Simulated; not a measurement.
# SbAs (honeycomb monolayer): band gap by G0W0 on PBE

Aim: the quasiparticle gap of SbAs (honeycomb monolayer), starting from PBE.

Calculated with an electronic-structure code; PBE, then G0W0 on it, plane waves, PAW.

## Step 1: The structure

The cell holds 2 atoms: 1 As and 1 Sb. Cell: a = 3.860 Å, b = 3.860 Å, c = 30.200 Å, α = 90.0°, β = 90.0°, γ = 120.0°. Vacuum lies along c.

The start is a generated structure, not a measured one. Spin-orbit coupling is left out unless a step names it. The Coulomb interaction is cut off across the vacuum.

## Step 2: Relaxation

The structure is relaxed first.

This step: DFT, PBE-D3(BJ), plane waves, PAW; PAW set soft_1.

Input file input.yaml:

```yaml
crystal:
  lattice:
    - [3.86, 0.0, 0.0]
    - [-1.93, 3.3428580586, 0.0]
    - [0.0, 0.0, 30.2]
  atoms:
    - { symbol: As, position: [0.3333333333, 0.6666666667, 0.5251655629] }
    - { symbol: Sb, position: [0.6666666667, 0.3333333333, 0.4748344371] }
  periodic: [true, true, false]
kpoints:
  mp_grid: { grid: [6, 6, 1] }
hamiltonian:
  xc: pbe
  dispersion: d3bj
  pseudopotentials: { kind: paw, paw: { folder: soft_1 } }
scf:
  occupations: { method: fermi_dirac, width: 0.02 }
relax:
  f_tol: 0.01
  max_steps: 100
  cell: {}
```

Run with:

```
dft run input.yaml --threads 4 --pin off --max-ram 17510MiB --backend cpu --events-out ev --progress --plain --runs-dir out
```

Numbers of over 12 decimals in the logs are rounded to 6 here.

Output:

```text
Engine: dft, aarch64-unknown-linux-gnu
Pseudopotentials: kind: paw
Pseudopotential: As, paw, valence charge 15, recommended cutoff 420 eV (normal), soft_1/As.paw
Pseudopotential: Sb, paw, valence charge 15, recommended cutoff 420 eV (normal), soft_1/Sb.paw
Functional definition: PBE
  parameter kappa = 0.804
  parameter beta = 0.066725
  exchange = pbe_x(kappa = kappa, mu = beta*pi^2/3)
  correlation = pbe_c(beta = beta)
Crystal: 2 atoms, lattice volume = 389.684 Å³
Basis set: ecut = 420 eV, 7673 PW (Γ), exchange–correlation on 54×54×432 points (8 copies of the dense FFT grid, shifted against one another)
Bands: 19, of which v1, the nominal top of the filled ones, is band 15 counted from 1 (14 counted from 0)
Symmetry: 6 space group operations
Space group: P3m1 (ITA 156), of the structure as read, at distance tolerance 7.3e-5 Å
k-points: 7 of 36 (time reversal used)
Non-local potential: As, projectors of the file, l = 0: 2, l = 1: 2, l = 2: 3, l = 3: 1
Non-local potential: Sb, projectors of the file, l = 0: 2, l = 1: 2, l = 2: 2, l = 3: 1
PAW form: soft (Blöchl's): semilocal exchange-correlation on the pseudo side does not see the compensation charge
PAW one-centre angular grid: As, 590 points (default); XC on 64 Gauss nodes
PAW one-centre angular grid: Sb, 590 points (default); XC on 64 Gauss nodes
Initial density: superposition of atomic densities (neutral atoms: chi_scale 0, normalization atom)
Initial wavefunctions: pseudopotential atomic-orbital guess
Functional: x = pbe(κ = 0.804, μ = 0.219515), c = pbe(β = 0.066725)
iter 1 solved again at ethr=2.56e-3 eV; its pass at ethr=3.10e-3 eV (dr2=7.67e-1 eV) is discarded
SCF iter   1: F=—  HF=-11341.159548 eV  |F-HF|=—  |Δ(HF+E_count)|=         —  Δρ=9.69e-3  dr2=7.79e-1  ethr=2.56e-3  ⟨swp⟩=1.0  Hψ=1235  notcnv=0
preconditioner: auto → none  [insulator: Δε(μ)=1.653 eV  Ē_g=8.757 eV  σ=0.020 eV  W_gap=1.00  n_scr=16 (ndim 8)  ℏωp=5.9 eV  f_vac=0.798  D(μ)=0.00/eV (n_scr^D=0)  ε∞_Penn≈1.5]
SCF iter   2: F=—  HF=-11341.611375 eV  |F-HF|=—  |Δ(HF+E_count)|=   4.52e-1  Δρ=1.10e-2  dr2=5.15e0  ethr=2.56e-3  ⟨swp⟩=5.0  Hψ=435  notcnv=0  recentre
SCF iter   3: F=—  HF=-11341.096402 eV  |F-HF|=—  |Δ(HF+E_count)|=   5.15e-1  Δρ=6.68e-3  dr2=3.71e-1  ethr=2.56e-3  ⟨swp⟩=4.9  Hψ=392  notcnv=0
SCF iter   4: F=—  HF=-11341.055974 eV  |F-HF|=—  |Δ(HF+E_count)|=   4.04e-2  Δρ=3.92e-3  dr2=4.90e-2  ethr=1.24e-3  ⟨swp⟩=3.0  Hψ=234  notcnv=0
SCF iter   5: F=—  HF=-11341.051046 eV  |F-HF|=—  |Δ(HF+E_count)|=   4.93e-3  Δρ=5.02e-4  dr2=4.05e-3  ethr=1.63e-4  ⟨swp⟩=3.4  Hψ=247  notcnv=0
SCF iter   6: F=—  HF=-11341.050504 eV  |F-HF|=—  |Δ(HF+E_count)|=   5.43e-4  Δρ=2.52e-4  dr2=1.07e-4  ethr=1.35e-5  ⟨swp⟩=2.6  Hψ=204  notcnv=0
SCF iter   7: F=—  HF=-11341.050516 eV  |F-HF|=—  |Δ(HF+E_count)|=   1.21e-5  Δρ=8.36e-5  dr2=1.65e-5  ethr=3.55e-7  ⟨swp⟩=3.4  Hψ=282  notcnv=0
SCF iter   8: F=—  HF=-11341.050554 eV  |F-HF|=—  |Δ(HF+E_count)|=   3.85e-5  Δρ=8.99e-6  dr2=4.31e-7  ethr=5.50e-8  ⟨swp⟩=3.0  Hψ=192  notcnv=0
SCF iter   9: F=-11341.050554 eV  HF=-11341.050554 eV  |F-HF|=1.80e-8  |Δ(HF+E_count)|=   5.85e-8  Δρ=3.45e-6  dr2=5.73e-8  ethr=3.33e-10  ⟨swp⟩=7.1  Hψ=590  notcnv=0
SCF 1 converged in 9 iterations: F = -11341.050554 eV  dr2 = 5.73e-8
  greatest PAW one-centre occupation: 0.999 electrons in one spin orbital (limit 2), on the As atom at site 0 (counted from 0), in its partial waves of l = 2
relax step   1: F+E_penalty+E_count = -11341.05055424 eV  Δ(F+E_penalty+E_count) = +0.000e0 eV  max|allowed force component| = 1.468e-1 eV/Å  Δτ_max = 0.0000 Å  P = -0.487 N/m  Ω = 389.684 Å³  fix = [c, alpha, beta]  reactions: c -0.000 N/m  (9 SCF iters, dr2 threshold 1.00e-7 eV, accepted)
[...]
relax step   2: F+E_penalty+E_count = -11341.04739099 eV  Δ(F+E_penalty+E_count) = +3.163e-3 eV  max|allowed force component| = 3.593e-1 eV/Å  Δτ_max = 0.0214 Å  P = +0.096 N/m  Ω = 386.787 Å³  energy of the carried Pulay correction = +5.250e-5 eV  fix = [c, alpha, beta]  (7 SCF iters, dr2 threshold 2.00e-7 eV, rejected (line search))
[...]
relax step   3: F+E_penalty+E_count = -11341.05291744 eV  Δ(F+E_penalty+E_count) = -2.363e-3 eV  max|allowed force component| = 7.877e-3 eV/Å  Δτ_max = 0.0051 Å  P = -0.255 N/m  Ω = 387.679 Å³  energy of the carried Pulay correction = +3.630e-5 eV  fix = [c, alpha, beta]  reactions: c -0.000 N/m  (10 SCF iters, accepted)
[...]
relax step   4: F+E_penalty+E_count = -11341.05389615 eV  Δ(F+E_penalty+E_count) = -9.787e-4 eV  max|allowed force component| = 1.857e-2 eV/Å  Δτ_max = 0.0012 Å  P = -0.035 N/m  Ω = 384.653 Å³  energy of the carried Pulay correction = +9.143e-5 eV  fix = [c, alpha, beta]  reactions: c -0.000 N/m  (6 SCF iters, dr2 threshold 1.22e-7 eV, accepted)
[...]
relax step   5: F+E_penalty+E_count = -11341.05396299 eV  Δ(F+E_penalty+E_count) = -6.684e-5 eV  max|allowed force component| = 2.916e-3 eV/Å  Δτ_max = 0.0013 Å  P = +0.002 N/m  Ω = 383.924 Å³  energy of the carried Pulay correction = +1.048e-4 eV  fix = [c, alpha, beta]  reactions: c +0.000 N/m  (6 SCF iters, dr2 threshold 2.16e-8 eV, accepted)
[...]
relax step   6: F+E_penalty+E_count = -11341.05386328 eV  Δ(F+E_penalty+E_count) = +9.970e-5 eV  max|allowed force component| = 2.995e-3 eV/Å  Δτ_max = 0.0000 Å  P = +0.001 N/m  Ω = 383.924 Å³  fix = [c, alpha, beta]  reactions: c +0.000 N/m  stress off target by 1.40e-3 N/m on what of the cell is left free  SCF on the basis re-selected at this cell (its energy is not comparable with the rows above)  (7 SCF iters)
basis re-selected at this cell: Δ(F+E_penalty+E_count) = +9.970e-5 eV, ΔP = -0.000 N/m vs the last step (what re-selecting the basis moved, of the pressure what is left beyond the Pulay correction that the steps carried, after the strain that the cell walked since its last selection, with what the two solves' SCF thresholds leave and, on support functions, any second-order correction that the steps lacked; it is no m [...]
SCF converged after 7 iterations
Free energy (F): -11341.053863 eV
Harris-Foulkes:  -11341.053863 eV  (|F-HF|=3.64e-11)
Internal energy: -11341.053863 eV  (E = F + TS)
E sigma→0 (E₀):  -11341.053863 eV
Fermi energy:    -4.354446 eV
--- Per-component energies (eV) ---
  E_band       = -835.027838
  E_kinetic    = 258.527213
  E_local      = -45408.576561  (includes V_loc(G=0)·N_el)
  E_nonlocal   = -3.344755
  E_hartree    = 22475.200143
  E_xc         = -168.159968
  E_vxc        = -162.888995  (∫ρ·V_xc dr)
  E_paw        = -6556.930835  (= ΣΔE_a)
  E_vpaw       = -469.145049  (= ΣTr[D̂ρ^β])
  E_aug_tail   = 0.000132  (compensation charges beyond the density's cutoff)
  E_ewald      = 18062.678094
  E_disp       = -0.447327  (pairwise vdW)
  E_smearing   = -0.000000  (= −TS)
  E_closure    = 0.000000  (closes the sum)
  Σ components = -11341.053863   (vs F -11341.053863, Δ=0.00e0)
--- Forces (eV/Å), atoms counted from 1 ---
  atom   1  As     0.00000000     0.00000000     0.00299530
  atom   2  Sb     0.00000000    -0.00000000    -0.00299505
  max |Σ_I F_I| component: 2.47e-7 eV/Å
--- 2D stress c σ (N/m, compression-positive) ---
        0.001399      -0.000000       0.000000
       -0.000000       0.001399      -0.000000
        0.000000      -0.000000       0.000000
  P = ½ c Tr σ = 0.0014 N/m
--- Relaxed structure (5 steps of the walk, 4 accepted, 1 SCFs on fresh bases) ---
  F+E_penalty+E_count = -11341.05386328 eV   max|allowed force component| = 2.995e-3 eV/Å   (the final SCF, on the basis selected at the relaxed cell)
  cell:  # Å, volume = 383.9237 Å³
    - [3.831366, -1.0596544040384496e-18, 0]
    - [-1.915683, 3.318061, 0]
    - [0, 0, 30.2]
  atoms:
    - { symbol: As, position: [0.333333, 0.666667, 0.525080] }
    - { symbol: Sb, position: [0.666667, 0.333333, 0.474920] }
```

The job ended after 14 s (4 threads of Arm Neoverse N1, shared host; peak memory 0.58 GiB; 52 s of CPU time).

Relaxation path:

| step | energy less that of the first step (eV) | largest force component (eV/Å) | volume (Å³) |
| --- | --- | --- | --- |
| 1 | 0.0000 | 0.1468 | 389.68 |
| 2 | 0.0032 | 0.3593 | 386.79 |
| 3 | -0.0024 | 0.0079 | 387.68 |
| 4 | -0.0033 | 0.0186 | 384.65 |
| 5 | -0.0034 | 0.0029 | 383.92 |
| 6* | -0.0033 | 0.0030 | 383.92 |

Relaxation steps marked * repeat the geometry before them on a plane-wave basis chosen anew for their cell, so energy and pressure can jump there. Relaxation step 2 was tried and not accepted.

Forces are held to the 6 operations that the run works with; a distortion that breaks them can't arise in this run.

| cell as run | before | after | change |
| --- | --- | --- | --- |
| a (Å) | 3.860 | 3.831 | -0.7 % |
| b (Å) | 3.860 | 3.831 | -0.7 % |

Final coordinates:

```
As Sb
1.0
     3.83137    0.00000    0.00000
    -1.91568    3.31806    0.00000
     0.00000    0.00000   30.20000
As Sb
1 1
Direct
  0.33333 0.66667 0.52508
  0.66667 0.33333 0.47492
```

## Step 3: Bands along the symmetry lines

Levels along a band path and on the mesh show where this functional puts the band edges.

This step: DFT, PBE, plane waves, PAW; PAW set soft_1.

The cell differs from the one that the last finished run ended in (c 30.200 → 26.200 Å).

Input file input.yaml:

```yaml
crystal:
  lattice:
    - [3.8313664449, 0.0, 0.0]
    - [-1.9156832225, 3.3180606725, 0.0]
    - [0.0, 0.0, 26.2]
  atoms:
    - { symbol: As, position: [0.3333333333, 0.6666666667, 0.5289092242] }
    - { symbol: Sb, position: [0.6666666667, 0.3333333333, 0.4710907758] }
  periodic: [true, true, false]
kpoints:
  mp_grid: { grid: [6, 6, 1] }
  band_path:
    path:
      - [0, 0, 0]
      - [0.5, 0, 0]
      - [0.3333333333333, 0.3333333333333, 0]
      - [0, 0, 0]
    npoints: 10
hamiltonian:
  xc: pbe
  pseudopotentials: { kind: paw, paw: { folder: soft_1 } }
scf:
  occupations: { method: fermi_dirac, width: 0.02 }
  n_extra_bands: 4
output:
  eigenvalues: true
  forces: true
  stress: true
  write_density: true
  write_potential: true
  elf: true
  volumetric_format: npy
```

Output:

```text
[...]
Crystal: 2 atoms, lattice volume = 333.073 Å³
Basis set: ecut = 420 eV, 6519 PW (Γ), exchange–correlation on 54×54×360 points (8 copies of the dense FFT grid, shifted against one another)
Bands: 19, of which v1, the nominal top of the filled ones, is band 15 counted from 1 (14 counted from 0)
Symmetry: 6 space group operations
[...]
k-points: 7 of 36 (time reversal used)
[...]
SCF iter   9: F=-11340.606534 eV  HF=-11340.606534 eV  |F-HF|=2.40e-8  |Δ(HF+E_count)|=   5.29e-8  Δρ=3.50e-6  dr2=5.02e-8  ethr=3.33e-10  ⟨swp⟩=17.1  Hψ=1294  notcnv=0
SCF 1 converged in 9 iterations: F = -11340.606534 eV  dr2 = 5.02e-8
[...]
NSCF: frozen V_eff on 31 k-points
SCF converged after 9 iterations
Free energy (F): -11340.606534 eV
[...]
Internal energy: -11340.606534 eV  (E = F + TS)
E sigma→0 (E₀):  -11340.606534 eV
Fermi energy:    -4.354173 eV
[...]
--- Forces (eV/Å), atoms counted from 1 ---
  atom   1  As     0.00000000     0.00000000     0.03147386
  atom   2  Sb    -0.00000000    -0.00000000    -0.03147387
  max |Σ_I F_I| component: 1.52e-8 eV/Å
--- 2D stress c σ (N/m, compression-positive) ---
        0.595072      -0.000000       0.000000
       -0.000000       0.595072       0.000000
        0.000000       0.000000       0.000000
  P = ½ c Tr σ = 0.5951 N/m
--- Band table (eV; the first three rows and the last of 7) ---
  k-point 0: bands = [... 11 lower, -11.8506, -5.7223, -5.0577, -5.0577, -3.2517, -1.7283, -1.7283, -0.6171]
  k-point 1: bands = [... 11 lower, -11.8319, -7.0310, -5.6433, -5.5937, -2.9603, -1.4016 (-1.4016°), -1.2284, -0.1803]
  k-point 2: bands = [... 11 lower, -12.3680, -8.4074, -6.4390, -5.8850, -3.6287, -1.5959, -0.9471, 0.6588]
  k-point 6: bands = [... 11 lower, -13.5407, -9.0103, -7.1589, -6.7950, -3.4074, -1.3627, -0.6555, 2.2658]
  ° read free of the cell's end (the report's vacuum.weakly_bound_levels)
```

Wall time 6.1 s (4 threads); peak memory 0.55 GiB; 23 s of CPU time.

The column dr2 measures how far the density is from self-consistency, as an energy; F and HF (Harris–Foulkes) agree once it is small.

Numbers from this step:

```
filled bands                    : 15
gap                             : 1.429 eV
valence top at                  : Γ
conduction bottom at            : k = (0.000, 0.333, 0.000)
least direct gap                : 1.806 eV
cell height                     : 26.20 Å
thickness between outer atoms   : 1.515 Å
ionisation potential (top face) : 5.230 eV
electron affinity (top face)    : 3.801 eV
```

Over mesh and path the gap is 1.429 eV, from k = Γ to k = (0.000, 0.333, 0.000). The least direct gap found is 1.806 eV, at k = Γ.

Electronic bands along the path, in eV, zero at the top of the highest nominally filled band:

| point | band 12 | band 13 | band 14 | band 15 | band 16 | band 17 | band 18 | band 19 |
| --- | --- | --- | --- | --- | --- | --- | --- | --- |
| Γ | -6.79 | -0.66 | 0.00 | 0.00 | 1.81 | 3.33 | 3.33 | 4.44 |
| halfway | -6.90 | -2.91 | -1.02 | -0.54 | 1.57 | 3.86 | 4.05 | 5.20 |
| M | -8.22 | -3.24 | -1.69 | -1.55 | 1.75 | 2.83 | 4.07 | 5.62 |
| halfway | -8.28 | -3.46 | -2.31 | -1.53 | 2.19 | 3.37 | 3.73 | 6.12 |
| K | -8.48 | -3.95 | -2.10 | -1.74 | 1.65 | 3.69 | 4.40 | 7.32 |
| halfway | -7.02 | -2.93 | -2.02 | -0.51 | 2.44 | 3.18 | 4.21 | 5.52 |
| Γ | -6.79 | -0.66 | 0.00 | 0.00 | 1.81 | 3.33 | 3.33 | 4.44 |

The electronic bands as a text plot (rows in eV, shown from -8.0 to 4.4 only):

```
    4.2 |+      +++++++++++++++     +++++++++  ++++++++++++     +
    3.7 |   ++++++++++         ++++++++++++++              +++++
    3.1 |+++++        ++++++    ++++         ++++++++++++++++++++
    2.6 |   ++              ++++               ++++++++++++++
    2.1 | ++  ++++             +++++++       ++              +++
    1.6 |+        +++++++++++++       +++++++                   +
    1.1 |
    0.6 |
    0.0 |***                                                 ****
   -0.5 |*************                            ***************
   -1.0 |   **  **********                   *****       ****
   -1.5 |     **      ***********************         ***
   -2.0 |                      ****  ********       **   **
   -2.6 |       **                 **        **   **  ***
   -3.1 |         ****    ********             *******
   -3.6 |             ****        ****       **
   -4.1 |                             *******
   -4.6 |
   -5.1 |
   -5.7 |
   -6.2 |
   -6.7 |***********                                  ***********
   -7.2 |           ****                          ****
   -7.7 |               **                     ***
         Γ                   M           K                      Γ
```

ELF in the ca plane at fractional y = 0.333, with atoms of Sb within 0.2 Å of it. It is the smooth field of the valence electrons, not physical close to the nuclei.

Ten even steps from '0' (0.00) to '9' (0.86), each cell a mean:
```
00000000000002468865445654321000000000000000
00000000000024799853223442100000000000000000
00000000000136899741012331000000000000000000
00000000000136899740002331000000000000000000
00000000000025799853123432100000000000000000
00000000000012578865445654321000000000000000
00000000000000124555556666653200000000000000
00000000000000000112345667775310000000000000
00000000000000000011245667775310000000000000
00000000000000123454456666654210000000000000
```
Columns run along c (16.0 Å, from fractional 0.19 to 0.81 of the cell), rows up along a (3.8 Å). Atoms in or near the plane, at fractional coordinates: Sb at (0.47, 0.67).

Electrostatic potential energy in the ca plane at fractional y = 0.333, with atoms of Sb within 0.2 Å of it. With pseudopotentials it is smooth inside the atoms' cores, unlike the true potential.

Ten even steps from '0' (-38 eV) to '9' (0 eV), each cell a mean:
```
99999999999999999875457889999999999999999999
99999999999999999730003789999999999999999999
99999999999999998600000689999999999999999999
99999999999999998600000689999999999999999999
99999999999999999720002789999999999999999999
99999999999999999864347889999999999999999999
99999999999999999988888888999999999999999999
99999999999999999999998878899999999999999999
99999999999999999999998878899999999999999999
99999999999999999988888888999999999999999999
```
Columns run along c (16.0 Å, from fractional 0.19 to 0.81 of the cell; values clipped at the 3rd and 97th percentile), rows up along a (3.8 Å). Atoms in or near the plane, at fractional coordinates: Sb at (0.47, 0.67).

(Continued in part 2 of 2.)

[Paths, hosts, dates, memory and timing lines, banners, echoed tables and standing remarks are left out of the program output.]

[Logs are printed without paths, hosts, clocks, repeated set-up lines and the standing remarks that a program may print on its own settings, such as how far it seeks lower states.]

[Runs of the session that timed out or met a known fault of the program may be left out.]

[Cells called generated may have been cut or substituted from an entry of the Crystallography Open Database or the Materials Project.]

[Hosts, paths, dates, database ids (printed as entryN), source tags and the programs' standing remarks are cut or masked in the printed files.]
